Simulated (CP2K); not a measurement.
# NEXAFS of ethyl formate from linear-response TDDFT

Aim: the absorption lines of gas-phase ethyl formate (C K edge), atom by atom, and how they depend on functional, basis and the core-level correction.

Calculated with CP2K 2026.2; linear-response TDDFT with core-valence separation, all-electron GAPW.

Most raw output is cut from this account.

## Step 1: Starting point

Bond lengths: C1–C2 1.516 Å, C2–O3 1.433 Å, O3–C4 1.356 Å, C4–O5 1.220 Å, C1–H6 1.094 Å, C1–H7 1.095 Å, C1–H8 1.095 Å, C2–H9 1.096 Å, C2–H10 1.096 Å, C4–H11 1.101 Å. Angles: C1–C2–O3 108.2°, C1–C2–H9 109.7°, C1–C2–H10 109.7°, O3–C2–H9 109.7°, O3–C2–H10 109.7°, H9–C2–H10 109.7°, C2–C1–H6 110.9°, C2–C1–H7 110.6°, C2–C1–H8 110.6°, H6–C1–H7 108.8°, H6–C1–H8 108.8°, H7–C1–H8 106.9°, C2–O3–C4 114.0°, O3–C4–O5 126.7°.

## Step 2: Relaxing the start structure

The start structure is a rough guess, built from the bonding pattern.

File run.inp:

```
&GLOBAL
  PROJECT mol
  RUN_TYPE GEO_OPT
  PRINT_LEVEL LOW
  PREFERRED_DIAG_LIBRARY SCALAPACK
&END GLOBAL
&MOTION
  &GEO_OPT
    OPTIMIZER BFGS
    MAX_ITER 60
    MAX_FORCE 6.0E-4
    MAX_DR 6.0E-3
    RMS_DR 3.0E-3
  &END GEO_OPT
&END MOTION
&FORCE_EVAL
  &DFT
    BASIS_SET_FILE_NAME BASIS_MOLOPT_UZH
    POTENTIAL_FILE_NAME POTENTIAL_UZH
    CHARGE 0
    &MGRID
      CUTOFF 320
      REL_CUTOFF 40
    &END MGRID
    &SCF
      EPS_SCF 1.0E-6
      MAX_SCF 60
    &END SCF
    &XC
      &XC_FUNCTIONAL PBE
      &END XC_FUNCTIONAL
    &END XC
  &END DFT
  &SUBSYS
    &CELL
      ABC 12 12 12
      PERIODIC XYZ
    &END CELL
    &TOPOLOGY
      &CENTER_COORDINATES
      &END CENTER_COORDINATES
    &END TOPOLOGY
    &COORD
      C    -1.579700    0.238100    0.275400
      C    -0.205300   -0.387200    0.136400
      O     0.706900    0.627700   -0.299800
      C     1.980300    0.191500   -0.463100
      O     2.392100   -0.942000   -0.277100
      H    -2.313200   -0.501800    0.607800
      H    -1.557200    1.062400    0.995900
      H    -1.910100    0.659200   -0.679900
      H    -0.239900   -1.195800   -0.602400
      H     0.119500   -0.785200    1.104300
      H     2.606500    1.033100   -0.797400
    &END COORD
    &KIND C
      BASIS_SET TZV2P-MOLOPT-PBE-GTH-q4
      POTENTIAL GTH-PBE-q4
    &END KIND
    &KIND O
      BASIS_SET TZV2P-MOLOPT-PBE-GTH-q6
      POTENTIAL GTH-PBE-q6
    &END KIND
    &KIND H
      BASIS_SET TZV2P-MOLOPT-PBE-GTH-q1
      POTENTIAL GTH-PBE-q1
    &END KIND
  &END SUBSYS
&END FORCE_EVAL
```

On the command line:

```
OMP_NUM_THREADS=2 cp2k.psmp -i run.inp -o run.out
```

The job ended after 2.6 min (2 threads of Arm Neoverse V1, shared host; peak memory 1 GiB; 4.5 min of CPU time).

The optimisation converged. Bond lengths (Å): C1–C2 1.514, C2–O3 1.466, O3–C4 1.351, C4–O5 1.215, C–H 1.098 to 1.106.

## Step 3: C K edge, PBEh(45%), aug-cc-pVDZ

One atom of each bonding pattern is excited: C1 (bonded to C and 3 H), C2 (bonded to C, O and 2 H) and C4 (bonded to 2 O and H).

File run.inp:

```
&GLOBAL
  PROJECT mol
  RUN_TYPE ENERGY
  PRINT_LEVEL LOW
  PREFERRED_DIAG_LIBRARY SCALAPACK
&END GLOBAL
&FORCE_EVAL
  &DFT
    BASIS_SET_FILE_NAME EMSL_BASIS_SETS
    POTENTIAL_FILE_NAME POTENTIAL
    AUTO_BASIS RI_XAS MEDIUM
    CHARGE 0
    &MGRID
      CUTOFF 300
      REL_CUTOFF 50
      NGRIDS 5
    &END MGRID
    &QS
      METHOD GAPW
    &END QS
    &POISSON
      PERIODIC NONE
      PSOLVER WAVELET
    &END POISSON
    &SCF
      SCF_GUESS ATOMIC
      EPS_SCF 1.0E-07
      MAX_SCF 60
    &END SCF
    &XC
      &XC_FUNCTIONAL
        &HYB_GGA_XC_PBEH
          _BETA 0.45
        &END HYB_GGA_XC_PBEH
      &END XC_FUNCTIONAL
      &HF
        FRACTION 0.45
        &MEMORY
          MAX_MEMORY 3600
        &END MEMORY
      &END HF
    &END XC
    &XAS_TDP
      &DONOR_STATES
        DEFINE_EXCITED BY_INDEX
        ATOM_LIST 1 2 4
        STATE_TYPES 1s 1s 1s
        N_SEARCH 5
        LOCALIZE
      &END DONOR_STATES
      TAMM_DANCOFF T
      N_EXCITED 30
      GRID C 150 200
      &KERNEL
        RI_REGION 3
        &XC_FUNCTIONAL
          &HYB_GGA_XC_PBEH
            _BETA 0.45
          &END HYB_GGA_XC_PBEH
        &END XC_FUNCTIONAL
        &EXACT_EXCHANGE
          FRACTION 0.45
        &END EXACT_EXCHANGE
      &END KERNEL
    &END XAS_TDP
    &LOCALIZE
    &END LOCALIZE
  &END DFT
  &SUBSYS
    &CELL
      ABC 13 13 13
      PERIODIC NONE
    &END CELL
    &TOPOLOGY
      &CENTER_COORDINATES
      &END CENTER_COORDINATES
    &END TOPOLOGY
    &COORD
      C    -1.587227    0.252738    0.274342
      C    -0.232093   -0.408387    0.137765
      O     0.713992    0.608262   -0.331800
      C     1.995220    0.202322   -0.465118
      O     2.415201   -0.915602   -0.242695
      H    -2.324428   -0.488871    0.610878
      H    -1.561503    1.068255    1.008512
      H    -1.928279    0.661651   -0.685585
      H    -0.239001   -1.232578   -0.588101
      H     0.139335   -0.803439    1.092852
      H     2.608783    1.055648   -0.811050
    &END COORD
    &KIND C
      BASIS_SET aug-cc-pVDZ
      POTENTIAL ALL
    &END KIND
    &KIND O
      BASIS_SET aug-cc-pVDZ
      POTENTIAL ALL
    &END KIND
    &KIND H
      BASIS_SET aug-cc-pVDZ
      POTENTIAL ALL
    &END KIND
  &END SUBSYS
&END FORCE_EVAL
```

The job ended after 74 s (2 threads; peak memory 1.7 GiB; 2.1 min of CPU time).

169 basis functions. The leading line of an atom is its first one with 35 % of the strongest within 2.5 eV of its lowest line over the strength cut. The first lines with a strength over 0.0015, states within 0.01 eV together:

```tsv
atom	energy (eV)	states	strength, one atom
C1 (bonded to C and 3 H)	283.81	1	0.0062
	284.58	1	0.0207
	284.61	1	0.0191
	284.97	1	0.0019
	285.62	1	0.0032
	285.93	1	0.0038
	286.20	1	0.0033
C2 (bonded to C, O and 2 H)	285.27	1	0.0559
	285.66	1	0.0096
	285.75	1	0.0052
	286.37	1	0.0174
	287.62	1	0.0063
	288.01	1	0.0070
	288.25	1	0.0020
C4 (bonded to 2 O and H)	283.29	1	0.0744
	287.74	1	0.0165
	288.98	1	0.0026
	289.04	1	0.0020
	289.22	1	0.0025
	289.84	1	0.0038
	289.94	1	0.0034
```

On this uncorrected scale the thresholds (GW2X ionisation energy less its shift, from the run below) lie at C1 286.0, C2 287.7 and C4 289.7 eV; lines above them are discretised continuum.

Broadened with Gaussians of full width 0.5 eV, alike atoms added (oscillator strength per eV; rows of zeros left out):

```tsv
E (eV)	sum	C1	C2	C4
282.75	0.006	0.000	0.000	0.006
283.00	0.057	0.000	0.000	0.057
283.25	0.138	0.000	0.000	0.137
283.50	0.088	0.004	0.000	0.084
283.75	0.024	0.011	0.000	0.013
284.00	0.010	0.009	0.000	0.001
284.25	0.021	0.021	0.000	0.000
284.50	0.068	0.068	0.000	0.000
284.75	0.066	0.060	0.006	0.000
285.00	0.066	0.018	0.048	0.000
285.25	0.113	0.005	0.108	0.000
285.50	0.083	0.007	0.076	0.000
285.75	0.046	0.012	0.034	0.000
286.00	0.030	0.013	0.017	0.000
286.25	0.038	0.009	0.029	0.000
286.50	0.036	0.007	0.028	0.000
286.75	0.034	0.025	0.009	0.000
287.00	0.063	0.060	0.003	0.000
287.25	0.060	0.052	0.005	0.002
287.50	0.048	0.019	0.013	0.016
287.75	0.069	0.021	0.017	0.031
288.00	0.075	0.041	0.019	0.015
288.25	0.064	0.033	0.028	0.003
288.50	0.078	0.017	0.059	0.003
288.75	0.076	0.012	0.059	0.005
289.00	0.053	0.013	0.029	0.011
289.25	0.030	0.009	0.012	0.009
289.50	0.015	0.005	0.004	0.006
289.75	0.022	0.003	0.004	0.015
290.00	0.029	0.002	0.007	0.020
290.25	0.028	0.001	0.012	0.015
290.50	0.047	0.000	0.028	0.019
290.75	0.055	0.003	0.031	0.021
291.00	0.041	0.009	0.015	0.016
291.25	0.031	0.009	0.006	0.016
291.50	0.047	0.007	0.003	0.038
291.75	0.040	0.006	0.001	0.032
```

## Step 4: GW2X correction, C K edge

Changed: GW2X switched on. The orbitals of the earlier run with this functional and basis are copied in, so most of the SCF is skipped.

Edit run.inp of step 3 so:

```diff
@@ -25,3 +25,3 @@
     &SCF
-      SCF_GUESS ATOMIC
+      SCF_GUESS RESTART
       EPS_SCF 1.0E-07
@@ -64,2 +64,4 @@
       &END KERNEL
+      &GW2X
+      &END GW2X
     &END XAS_TDP
```

Elapsed: 28 s, on 2 threads; peak memory 1.7 GiB.

The closing ENERGY line (-266.848 Ha) differs from the SCF total energy (-268.129 Ha); it is printed after the GW2X step and isn't used here.

Against PBEh(45%) in aug-cc-pVDZ, the leading lines move by +6.52 eV (C1, to 291.10), +6.40 eV (C2, to 291.67) and +7.07 eV (C4, to 290.36).

```tsv
atom	GW2X shift (eV)	core ionisation energy (eV)	leading line (eV)	term value (eV)
C1	6.52	292.53	291.10	1.43
C2	6.41	294.10	291.67	2.43
C4	7.08	296.82	290.36	6.46
```

## Step 5: Another functional, C K edge

Changed: functional from PBEh(45%) to PBE0.

Edit run.inp of step 3 so:

```diff
@@ -32,3 +32,2 @@
         &HYB_GGA_XC_PBEH
-          _BETA 0.45
         &END HYB_GGA_XC_PBEH
@@ -36,3 +35,3 @@
       &HF
-        FRACTION 0.45
+        FRACTION 0.25
         &MEMORY
@@ -57,3 +56,2 @@
           &HYB_GGA_XC_PBEH
-            _BETA 0.45
           &END HYB_GGA_XC_PBEH
@@ -61,3 +59,3 @@
         &EXACT_EXCHANGE
-          FRACTION 0.45
+          FRACTION 0.25
         &END EXACT_EXCHANGE
```

Run time: 70 s. Hardware: 2 threads; peak memory 1.7 GiB.

Against PBEh(45%) in aug-cc-pVDZ, the leading line moves by -4.96 eV, to 278.33 eV; the strength of C4's goes from 0.0744 to 0.0612. For C1 and C2 the rule picks another line of the list in the two runs, so no shift is given. The next line of C4 over the strength cut lies 2.76 eV higher, against 4.45.

## Step 6: Another basis, C K edge

Changed: basis from aug-cc-pVDZ to 6-311G**.

Edit run.inp of step 3 so:

```diff
@@ -91,3 +91,3 @@
     &KIND C
-      BASIS_SET aug-cc-pVDZ
+      BASIS_SET 6-311G**
       POTENTIAL ALL
@@ -95,3 +95,3 @@
     &KIND O
-      BASIS_SET aug-cc-pVDZ
+      BASIS_SET 6-311G**
       POTENTIAL ALL
@@ -99,3 +99,3 @@
     &KIND H
-      BASIS_SET aug-cc-pVDZ
+      BASIS_SET 6-311G**
       POTENTIAL ALL
```

Elapsed: 48 s, on 2 threads; peak memory 1.3 GiB; 78 s of CPU time.

Against PBEh(45%) in aug-cc-pVDZ, the leading lines move by +0.30 eV (C1, to 284.88), -0.15 eV (C2, to 285.12) and -0.24 eV (C4, to 283.05); the strength of C1's goes from 0.0207 to 0.0361.

```tsv
atom	energy (eV)	states	strength, one atom
C1 (bonded to C and 3 H)	284.24	1	0.0119
	284.88	1	0.0361
	284.94	1	0.0253
	285.03	1	0.0152
C2 (bonded to C, O and 2 H)	285.12	1	0.0652
	285.73	1	0.0048
	286.07	1	0.0140
	286.69	1	0.0380
C4 (bonded to 2 O and H)	283.05	1	0.0767
	288.09	1	0.0271
	289.34	1	0.0111
	289.90	1	0.0177
```

## Step 7: Full TDDFT, C K edge

Changed: the Tamm–Dancoff approximation dropped. The orbitals of the earlier run with this functional and basis are copied in, so most of the SCF is skipped.

Edit run.inp of step 3 so:

```diff
@@ -25,3 +25,3 @@
     &SCF
-      SCF_GUESS ATOMIC
+      SCF_GUESS RESTART
       EPS_SCF 1.0E-07
@@ -50,3 +50,3 @@
       &END DONOR_STATES
-      TAMM_DANCOFF T
+      TAMM_DANCOFF F
       N_EXCITED 30
```

Elapsed: 26 s, on 2 threads; peak memory 1.7 GiB; 45 s of CPU time.

Against PBEh(45%) in aug-cc-pVDZ, the leading lines move by 0.00 eV (C1, to 284.58), -0.01 eV (C2, to 285.26) and 0.00 eV (C4, to 283.29).

## Step 8: Scalar relativity, C K edge

Changed: relativity from none to ZORA.

Edit run.inp of step 3 so:

```diff
@@ -29,2 +29,7 @@
     &END SCF
+    &RELATIVISTIC
+      METHOD ZORA
+      ZORA_TYPE MP
+      TRANSFORMATION ATOM
+    &END RELATIVISTIC
     &XC
```

Run time: 72 s. Hardware: 2 threads; peak memory 1.7 GiB; 2.1 min of CPU time.

Against PBEh(45%) in aug-cc-pVDZ, the leading lines move by +0.30 eV (C1, to 284.88), +0.29 eV (C2, to 285.56) and +0.28 eV (C4, to 283.57).

## Step 9: The C K edge level by level

```tsv
level	exact exchange (%)	C1 (eV)	C2 (eV)	C4 (eV)
PBE0	25	277.36	279.78*	278.33
PBEh(45%)	45	284.58*	285.27	283.29
PBEh(45%) + GW2X	45	291.10*	291.67	290.36
```

Leading lines; a star marks one with a weaker line over the strength cut below it.

## Step 10: Results

```json
{
  "C 1s ionisation energy, PBEh(45%) + GW2X": "C1 292.53, C2 294.10 and C4 296.82 eV",
  "C K edge, leading lines, PBEh(45%) + GW2X": "C1 291.10 eV, C2 291.67 eV and C4 290.36 eV"
}
```

What this shows: ZORA raises the C K line by 0.30 eV in this basis. At PBEh(45%) + GW2X the leading lines run from C4 (bonded to 2 O and H) to C2 (bonded to C, O and 2 H) over 1.31 eV. Lines are vertical, at one geometry, with no vibrational structure. GW2X ionisation energies and lines can be off by 1 to 2 eV either way, and a good line position may hide errors that cancel. These values hold no scalar relativity, about 0.1 eV for C 1s. Rydberg lines, and the discretised continuum above threshold, depend on the basis and the box.

[Logs are printed without paths, hosts, clocks, repeated set-up lines and the standing remarks that a program may print on its own settings, such as how far it seeks lower states.]

[Hosts, paths, dates, database ids (printed as entryN), source tags and the programs' standing remarks are cut or masked in the printed files.]
